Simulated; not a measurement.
# Quasiparticle gap of Bi2Te3 (quintuple layer)

Aim: the quasiparticle gap of Bi2Te3 (quintuple layer), starting from PBE.

Program: an electronic-structure code. Level of theory: PBE, then G0W0 on it, plane waves, PAW. Results are calculated unless marked as measured.

### Step 1. Set-up

The cell holds 5 atoms: 3 Te and 2 Bi. Cell: a = 4.426 Å, b = 4.426 Å, c = 38.300 Å, α = 90.0°, β = 90.0°, γ = 120.0°. Vacuum lies along c.

The structure was relaxed with PBE. The runs that relaxed it are not among those shown. Spin-orbit coupling is left out unless a step names it. The Coulomb interaction is cut off across the vacuum.

### Step 2. The PBE band structure

Levels along a band path, at the cheap level, show where the edges lie and whether the meshes to come will hold them.

This step: DFT, PBE, plane waves, PAW; PAW set soft_1.

File input.yaml:

```yaml
crystal:
  lattice:
    - [4.4255494105, 0.0, 0.0]
    - [-2.2127747053, 3.8326382152, 0.0]
    - [0.0, 0.0, 38.3]
  atoms:
    - { symbol: Te, position: [0.0, 0.0, 0.5] }
    - { symbol: Bi, position: [0.3333333333, 0.6666666667, 0.5538264211] }
    - { symbol: Bi, position: [0.6666666667, 0.3333333333, 0.4461735789] }
    - { symbol: Te, position: [0.6666666667, 0.3333333333, 0.5988334388] }
    - { symbol: Te, position: [0.3333333333, 0.6666666667, 0.4011665612] }
  periodic: [true, true, false]
kpoints:
  mp_grid: { grid: [6, 6, 1] }
  band_path:
    path:
      - [0, 0, 0]
      - [0.5, 0, 0]
      - [0.3333333333333, 0.3333333333333, 0]
      - [0, 0, 0]
    npoints: 10
hamiltonian:
  xc: pbe
  pseudopotentials: { kind: paw, paw: { folder: soft_1 } }
scf:
  occupations: { method: fermi_dirac, width: 0.02 }
  n_extra_bands: 5
output:
  eigenvalues: true
  write_density: true
  write_potential: true
  elf: true
  volumetric_format: npy
```

Command:

```bash
$ dft run input.yaml --threads 4 --pin off --max-ram 17510MiB --backend cpu --events-out ev --progress --plain --runs-dir out
```

Numbers of over 12 decimals in the logs are rounded to 6 here.

The log of the run:

```text
scf.n_extra_bands = 5 over 39 filled bands (N_el = 78.0): the run solves 44 bands
Engine: dft, aarch64-unknown-linux-gnu
Pseudopotentials: kind: paw
Pseudopotential: Te, paw, valence charge 16, recommended cutoff 420 eV (normal), soft_1/Te.paw
Pseudopotential: Bi, paw, valence charge 15, recommended cutoff 420 eV (normal), soft_1/Bi.paw
Functional definition: PBE
  parameter kappa = 0.804
  parameter beta = 0.066725
  exchange = pbe_x(kappa = kappa, mu = beta*pi^2/3)
  correlation = pbe_c(beta = beta)
Crystal: 5 atoms, lattice volume = 649.627 Å³
Basis set: ecut = 420 eV, 12783 PW (Γ)
Bands: 44, of which v1, the nominal top of the filled ones, is band 39 counted from 1 (38 counted from 0)
Symmetry: 12 space group operations
Space group: P-3m1 (ITA 164), of the structure as read, at distance tolerance 8.7e-5 Å
k-points: 7 of 36
Non-local potential: Te, projectors of the file, l = 0: 2, l = 1: 2, l = 2: 2, l = 3: 1
Non-local potential: Bi, projectors of the file, l = 0: 2, l = 1: 2, l = 2: 2, l = 3: 1
PAW form: soft (Blöchl's): semilocal exchange-correlation on the pseudo side does not see the compensation charge
PAW one-centre angular grid: Te, 590 points (default); XC on 64 Gauss nodes
PAW one-centre angular grid: Bi, 590 points (default); XC on 64 Gauss nodes
Initial density: superposition of atomic densities (neutral atoms: chi_scale 0, normalization atom)
Initial wavefunctions: pseudopotential atomic-orbital guess
Functional: x = pbe(κ = 0.804, μ = 0.219515), c = pbe(β = 0.066725)
iter 1 solved again at ethr=2.24e-3 eV; its pass at ethr=3.10e-3 eV (dr2=1.74e0 eV) is discarded
SCF iter   1: F=—  HF=-45740.151242 eV  |F-HF|=—  |Δ(HF+E_count)|=         —  Δρ=1.02e-2  dr2=1.74e0  ethr=2.24e-3  ⟨swp⟩=1.1  Hψ=2110  notcnv=0
preconditioner: auto → Resta (q_TF=auto, 1.916 Å⁻¹)  ε∞=2.1  [insulator: Δε(μ)=1.267 eV  Ē_g=7.486 eV  σ=0.020 eV  W_gap=1.00  n_scr=100 (ndim 8)  ℏωp=7.7 eV  f_vac=0.702  D(μ)=0.00/eV (n_scr^D=0)  ε∞_Penn≈2.1  vacuum switching on, ρ_ref=4.1e-3 e/Å³]
SCF iter   2: F=—  HF=-45739.893478 eV  |F-HF|=—  |Δ(HF+E_count)|=   2.58e-1  Δρ=4.96e-3  dr2=1.14e0  ethr=2.23e-3  ⟨swp⟩=4.0  Hψ=549  notcnv=0
SCF iter   3: F=—  HF=-45739.851287 eV  |F-HF|=—  |Δ(HF+E_count)|=   4.22e-2  Δρ=3.92e-3  dr2=6.27e-1  ethr=1.46e-3  ⟨swp⟩=4.0  Hψ=488  notcnv=0  defer=6
SCF iter   4: F=—  HF=-45739.796472 eV  |F-HF|=—  |Δ(HF+E_count)|=   5.48e-2  Δρ=1.99e-3  dr2=6.61e-2  ethr=8.03e-4  ⟨swp⟩=2.4  Hψ=432  notcnv=0  defer=6
SCF iter   5: F=—  HF=-45739.791431 eV  |F-HF|=—  |Δ(HF+E_count)|=   5.04e-3  Δρ=5.47e-4  dr2=8.68e-3  ethr=8.47e-5  ⟨swp⟩=3.1  Hψ=444  notcnv=0  defer=6
SCF iter   6: F=—  HF=-45739.791046 eV  |F-HF|=—  |Δ(HF+E_count)|=   3.84e-4  Δρ=1.08e-4  dr2=7.06e-5  ethr=1.11e-5  ⟨swp⟩=2.7  Hψ=443  notcnv=0  defer=6
SCF iter   7: F=—  HF=-45739.791200 eV  |F-HF|=—  |Δ(HF+E_count)|=   1.53e-4  Δρ=3.46e-5  dr2=5.36e-6  ethr=9.05e-8  ⟨swp⟩=3.7  Hψ=755  notcnv=0  defer=6
SCF iter   8: F=—  HF=-45739.791202 eV  |F-HF|=—  |Δ(HF+E_count)|=   2.13e-6  Δρ=1.74e-5  dr2=3.72e-6  ethr=6.88e-9  ⟨swp⟩=2.7  Hψ=652  notcnv=0  defer=6
SCF iter   9: F=—  HF=-45739.791201 eV  |F-HF|=—  |Δ(HF+E_count)|=   7.56e-7  Δρ=4.00e-6  dr2=1.06e-7  ethr=1.28e-10  ⟨swp⟩=12.3  Hψ=1481  notcnv=0
SCF iter  10: F=-45739.791201 eV  HF=-45739.791201 eV  |F-HF|=2.31e-9  |Δ(HF+E_count)|=  1.82e-10  Δρ=7.53e-7  dr2=4.84e-9  ethr=1.28e-10  ⟨swp⟩=3.0  Hψ=652  notcnv=0
SCF 1 converged in 10 iterations: F = -45739.791201 eV  dr2 = 4.84e-9
  greatest PAW one-centre occupation: 0.998 electrons in one spin orbital (limit 2), on the Te atom at site 4 (counted from 0), in its partial waves of l = 2
NSCF: frozen V_eff on 31 k-points
WARN: The output density's exchange-correlation potential varies sharply where the density is thin. Do not read a vacuum level from v_tot or v_xc, or from such a field of the output density. On a cell that repeats whose density bears no net charge and no dipole along the vacuum's axis use v_es (v_loc + v_h of the components); under efield.dipole_correction with no amplitude use v_es + v_field, which holds any externa [...]
SCF converged after 10 iterations
Free energy (F): -45739.791201 eV
Harris-Foulkes:  -45739.791201 eV  (|F-HF|=2.31e-9)
Internal energy: -45739.791201 eV  (E = F + TS)
E sigma→0 (E₀):  -45739.791201 eV
Fermi energy:    -4.963850 eV
--- Per-component energies (eV) ---
  E_band       = -2085.945237
  E_kinetic    = 1017.849827
  E_local      = -214406.160802  (includes V_loc(G=0)·N_el)
  E_nonlocal   = 1014.633921
  E_hartree    = 106313.222661
  E_xc         = -669.831260
  E_vxc        = -566.317408  (∫ρ·V_xc dr)
  E_paw        = -35337.018482  (= ΣΔE_a)
  E_vpaw       = -1772.398646  (= ΣTr[D̂ρ^β])
  E_aug_tail   = 0.000673  (compensation charges beyond the density's cutoff)
  E_ewald      = 96327.512260
  E_smearing   = -0.000000  (= −TS)
  E_closure    = 0.000000  (closes the sum)
  Σ components = -45739.791201   (vs F -45739.791201, Δ=0.00e0)
--- Band table (eV; the first three rows and the last of 7) ---
  k-point 0: bands = [... 35 lower, -6.1895, -5.9179, -5.7187, -5.7187, -4.4857, -3.8529, -3.8529, -3.1048, ... 1 higher]
  k-point 1: bands = [... 35 lower, -6.5911, -5.8037, -5.6631, -5.4779, -4.0213, -3.5127, -3.4394, -2.7672, ... 1 higher]
  k-point 2: bands = [... 35 lower, -6.9379, -6.2809, -5.8529, -5.8150, -3.8836, -3.2044, -3.0312, -2.2654, ... 1 higher]
  k-point 6: bands = [... 35 lower, -7.6002, -6.4675, -5.8174, -5.8174, -3.4477, -2.8643, -2.8643, -1.5925, ... 1 higher]
```

It took 11 s on 4 threads of Arm Neoverse V1, shared host; peak memory 1.1 GiB.

The column dr2 measures how far the density is from self-consistency, as an energy; F and HF (Harris–Foulkes) agree once it is small.

This step gave:

| Item | Value |
| --- | --- |
| filled bands | 39 |
| gap | 0.9523 eV |
| valence top at | k = (0.100, 0.100, 0.000) |
| conduction bottom at | Γ |
| least direct gap | 1.233 eV |
| cell height | 38.3 Å |
| thickness between outer atoms | 7.571 Å |
| ionisation potential (top face) | 5.438 eV |
| electron affinity (top face) | 4.486 eV |

The gap is indirect, with the least direct gap 0.28 eV higher.

Electronic bands along the path, in eV, zero at the top of the highest nominally filled band:

| point | band 36 | band 37 | band 38 | band 39 | band 40 | band 41 | band 42 | band 43 |
| --- | --- | --- | --- | --- | --- | --- | --- | --- |
| Γ | -0.75 | -0.48 | -0.28 | -0.28 | 0.95 | 1.59 | 1.59 | 2.33 |
| halfway | -1.18 | -0.83 | -0.29 | -0.11 | 1.49 | 2.13 | 2.36 | 3.00 |
| M | -1.68 | -0.96 | -0.60 | -0.48 | 1.52 | 2.27 | 2.31 | 3.28 |
| halfway | -1.99 | -0.85 | -0.56 | -0.34 | 1.98 | 2.21 | 2.46 | 3.56 |
| K | -2.16 | -1.03 | -0.38 | -0.38 | 1.99 | 2.57 | 2.57 | 3.85 |
| halfway | -1.37 | -0.58 | -0.29 | -0.17 | 1.74 | 2.24 | 2.27 | 2.95 |
| Γ | -0.75 | -0.48 | -0.28 | -0.28 | 0.95 | 1.59 | 1.59 | 2.33 |

Electrostatic potential energy in the ca plane at fractional y = 0.333, with atoms of Bi and Te within 0.2 Å of it. With pseudopotentials it is smooth inside the atoms' cores, unlike the true potential.

Values in eV, 7 rows by 16 columns, each cell a mean:
```
  0   0   0   0   0   0  -1  -3 -15 -16  -3  -2  -2  -4 -15 -11
  0   0   0   0   0   0  -1  -5 -35 -37  -6  -1  -1  -6 -25 -25
  0   0   0   0   0   0  -1  -6 -37 -39  -7  -1  -1  -8 -20 -22
  0   0   0   0   0   0  -1  -4 -24 -25  -4  -1  -2  -4 -24 -19
  0   0   0   0   0   0  -2  -4  -5  -5  -3  -3  -4  -5  -5  -3
  0   0   0   0   0   0  -3  -6  -3  -2  -5  -6  -6  -8  -3  -1
  0   0   0   0   0   0  -3  -5  -4  -3  -4  -5  -5  -6  -3  -2
```
Columns run along c (16.0 Å, from fractional 0.21 to 0.63 of the cell; values clipped at the 3rd and 97th percentile), rows up along a (4.4 Å). Atoms in or near the plane, at fractional coordinates: Bi at (0.45, 0.67), Te at (0.60, 0.67).

ELF in the ca plane at fractional y = 0.333, with atoms of Bi and Te within 0.2 Å of it. It is the smooth field of the valence electrons, not physical close to the nuclei.

Ten even steps from '0' (0.00) to '9' (0.73), each cell a mean:
```
00000000000000013456654445433555321235788899
00000000000000000123334555543222110147865679
00000000000000000001235423554110000257631258
00000000000000000001245222464200000257520037
00000000000000000001245322464100000257520138
00000000000000000112235544553211100147753469
00000000000000012344444555543344211236877789
00000000000000124677765443334677532234678888
00000000000001246888876421247888643443344433
00000000000001357998886411258998744443321100
00000000000001257998886421247888744443322211
00000000000000135788875432236787633333456765
```
Columns run along c (16.0 Å, from fractional 0.21 to 0.63 of the cell), rows up along a (4.4 Å). Atoms in or near the plane, at fractional coordinates: Bi at (0.45, 0.67), Te at (0.60, 0.67).

### Step 3. G0W0 on the 6×6×1 mesh

Now the one-shot GW correction: screening in the RPA, then the self-energy of the levels asked for. This step takes PAW set soft_1 files.

This step: G0W0 on PBE, plane waves, PAW; PAW set soft_1.

input.yaml, the sections that differ from step 2:

```yaml
kpoints:
  mp_grid: { grid: [6, 6, 1] }
scf:
  occupations: { method: fixed }
  convergence: { dr2_threshold: 1.0e-10 }
gw:
  n_empty_bands: 773
  ecut_chi: 65.0
  qp_bands: [v2, c2]
  qp_kpoints: band_edges
  screening: { model: contour_deformation }
# crystal, hamiltonian: as in step 2
# output: removed
```

The log of the run:

```text
[...]
Crystal: 5 atoms, lattice volume = 649.627 Å³
Basis set: ecut = 420 eV, 12783 PW (Γ)
Bands: 47, of which v1, the nominal top of the filled ones, is band 39 counted from 1 (38 counted from 0)
Symmetry: 12 space group operations
[...]
k-points: 7 of 36
[...]
SCF iter  12: F=-45739.791201 eV  HF=-45739.791201 eV  |F-HF|=1.09e-10  |Δ(HF+E_count)|=  1.38e-10  Δρ=5.06e-8  dr2=1.55e-11  ethr=1.00e-12  ⟨swp⟩=24.1  Hψ=2385  notcnv=0
SCF 1 converged in 12 iterations: F = -45739.791201 eV  dr2 = 1.55e-11
[...]
NSCF: frozen V_eff on 7 k-points
G₀W₀ screening: q 1/7
[... further progress lines ...]
SCF converged after 12 iterations
Free energy (F): -45739.791201 eV
[...]
Internal energy: -45739.791201 eV  (E = F + TS)
E sigma→0 (E₀):  -45739.791201 eV
Fermi energy:    -5.477839 eV
[...]
--- Band table (eV; the first three rows and the last of 7) ---
  k-point 0: bands = [... 35 lower, -6.1894, -5.9178, -5.7186, -5.7186, -4.4857, -3.8528, -3.8528, -3.1048, ... 4 higher]
  k-point 1: bands = [... 35 lower, -6.5911, -5.8037, -5.6630, -5.4778, -4.0213, -3.5127, -3.4394, -2.7672, ... 4 higher]
  k-point 2: bands = [... 35 lower, -6.9379, -6.2809, -5.8529, -5.8150, -3.8836, -3.2044, -3.0312, -2.2654, ... 4 higher]
  k-point 6: bands = [... 35 lower, -7.6002, -6.4675, -5.8173, -5.8173, -3.4477, -2.8642, -2.8642, -1.5925, ... 4 higher]
--- G₀W₀: contour deformation, 7 samples at zero and on the imaginary axis and 2 off it, 36 q-points, 773 empty bands' worth ---
  eigenvalues of the whole cell's RPA ε∞ on this k-mesh (on a slab, of 1 + 4πα/V) = 1.2525, 7.7607, 7.7607; static W/v taken at q = 0 is 0.301725
  gw.qp_kpoints: band_edges: 7 of 7 stored k-points solved, in 1 pass; an edge of the gap read off the rows below is read off those points alone
    ik  band        ε_KS         Σx   Σc(E_QP)       V_xc       Z   E_QP_lin       E_QP  E_QP is
     0    38     -5.7186   -15.1736     1.2063   -13.7004  0.7068    -5.9882    -5.9855  root
     0    39     -5.7186   -15.1736     1.2063   -13.7004  0.7068    -5.9882    -5.9855  root
     0    40     -4.4857    -9.4967    -2.8896   -12.5951  0.7387    -4.2756    -4.2769  root
     0    41     -3.8528   -10.1502    -2.6871   -13.0360  0.7228    -3.6529    -3.6541  root
     1    38     -5.6630   -15.2553     1.2353   -13.7622  0.7062    -5.9232    -5.9208  root
     1    39     -5.4778   -15.0019     0.9909   -13.7976  0.7074    -5.6930    -5.6913  root
     1    40     -4.0213    -9.7757    -2.8588   -12.8466  0.7307    -3.8078    -3.8092  root
     1    41     -3.5127   -10.3144    -2.8178   -13.3551  0.7183    -3.2882    -3.2899  root
     2    38     -5.8529   -14.3590     0.9477   -13.1785  0.7054    -6.0877    -6.0856  root
     2    39     -5.8150   -15.1617     1.3188   -13.5727  0.7033    -6.0881    -6.0853  root
     2    40     -3.8836    -9.4626    -2.8968   -12.5503  0.7286    -3.6915    -3.6927  root
     2    41     -3.2044   -10.2149    -2.9648   -13.4131  0.7134    -2.9688    -2.9709  root
     3    38     -6.0387   -14.6515     1.2522   -13.1295  0.6970    -6.3116    -6.3085  root
     3    39     -5.9134   -15.1246     1.3684   -13.4778  0.7016    -6.1948    -6.1917  root
     3    40     -3.9202    -9.2460    -2.9071   -12.3302  0.7293    -3.7421    -3.7431  root
     3    41     -3.1661   -10.0784    -2.9872   -13.2935  0.7132    -2.9361    -2.9382  root
     4    38     -5.7234   -14.6567     0.9878   -13.4429  0.7065    -5.9513    -5.9494  root
     4    39     -5.6056   -14.9912     0.9827   -13.7847  0.7081    -5.8311    -5.8293  root
     4    40     -3.6970    -9.8251    -2.8686   -12.9052  0.7256    -3.4841    -3.4856  root
     4    41     -3.1998   -10.0208    -3.0523   -13.3127  0.7154    -2.9578    -2.9602  root
     5    38     -5.9609   -14.8840     1.3406   -13.2717  0.6984    -6.2358    -6.2327  root
     5    39     -5.7015   -14.9127     1.0481   -13.6346  0.7065    -5.9334    -5.9315  root
     5    40     -3.5458    -9.3554    -2.9311   -12.4765  0.7240    -3.3546    -3.3558  root
     5    41     -3.1549    -9.7958    -3.1315   -13.1633  0.7137    -2.9165    -2.9189  root
     6    38     -5.8173   -14.8437     1.2053   -13.3859  0.7026    -6.0723    -6.0698  root
     6    39     -5.8173   -14.8437     1.2053   -13.3859  0.7026    -6.0723    -6.0698  root
     6    40     -3.4477    -9.1239    -3.0311   -12.3523  0.7216    -3.2492    -3.2505  root
     6    41     -2.8642    -9.9384    -3.1999   -13.3866  0.7063    -2.6134    -2.6159  root
```

Run time: 16 min. Hardware: 4 threads; peak memory 7.9 GiB.

This step gave:

- bands summed: 812
- plane waves in the screening matrix: 741
- q-points in the mesh: 36
- G0W0 gap on the mesh: 1.414 eV
- k of the valence top: 0, 0.1667, 0
- k of the conduction bottom: 0, 0, 0
- starting gap on the mesh: 0.9921 eV
- Z at the valence top: 0.7074
- Z at the conduction bottom: 0.7387
- least direct G0W0 gap on the computed points: 1.709 eV

The gap on the mesh goes from 0.99 eV to 1.41 eV, a correction of +0.42 eV. Between the two edge states, bare exchange in place of the xc potential would open the gap by 4.30 eV, and correlation takes back 3.88 eV. The start differs from the 0.95 eV found before because this mesh misses an edge.

Limits: finite bands, cutoff and mesh; coarse mesh for a sheet; no spin-orbit coupling. v1 is the top filled band, c1 the lowest empty one. Levels before and after the correction, in eV, zero at the valence-band top of each column:

|  | conduction bottom | valence top |
| --- | --- | --- |
| Kohn-Sham | 0.99 | 0.00 |
| G0W0 | 1.41 | 0.00 |

|  | level | occupation | energy (eV) |
| --- | --- | --- | --- |
| Kohn-Sham | Γ v2-v1 | 2 | -0.241 |
| Kohn-Sham | Γ c1 | 0 | 0.992 |
| Kohn-Sham | Γ c2 | 0 | 1.625 |
| Kohn-Sham | (0 0.167 0) v2 | 2 | -0.185 |
| Kohn-Sham | (0 0.167 0) v1 | 2 | 0.000 |
| Kohn-Sham | (0 0.167 0) c1 | 0 | 1.457 |
| Kohn-Sham | (0 0.167 0) c2 | 0 | 1.965 |
| G0W0 | Γ v2-v1 | 2 | -0.294 |
| G0W0 | Γ c1 | 0 | 1.414 |
| G0W0 | Γ c2 | 0 | 2.037 |
| G0W0 | (0 0.167 0) v2 | 2 | -0.229 |
| G0W0 | (0 0.167 0) v1 | 2 | 0.000 |
| G0W0 | (0 0.167 0) c1 | 0 | 1.882 |
| G0W0 | (0 0.167 0) c2 | 0 | 2.401 |

[end of part 1 of 2]

[Paths, hosts, dates, memory and timing lines, banners, echoed tables and standing remarks are left out of the program output.]

[Logs are printed without paths, hosts, clocks, repeated set-up lines and the standing remarks that a program may print on its own settings, such as how far it seeks lower states.]

[Runs of the session that timed out or met a known fault of the program may be left out.]

[Cells called generated may have been cut or substituted from an entry of the Crystallography Open Database or the Materials Project.]

[Hosts, paths, dates, database ids (printed as entryN), source tags and the programs' standing remarks are cut or masked in the printed files.]
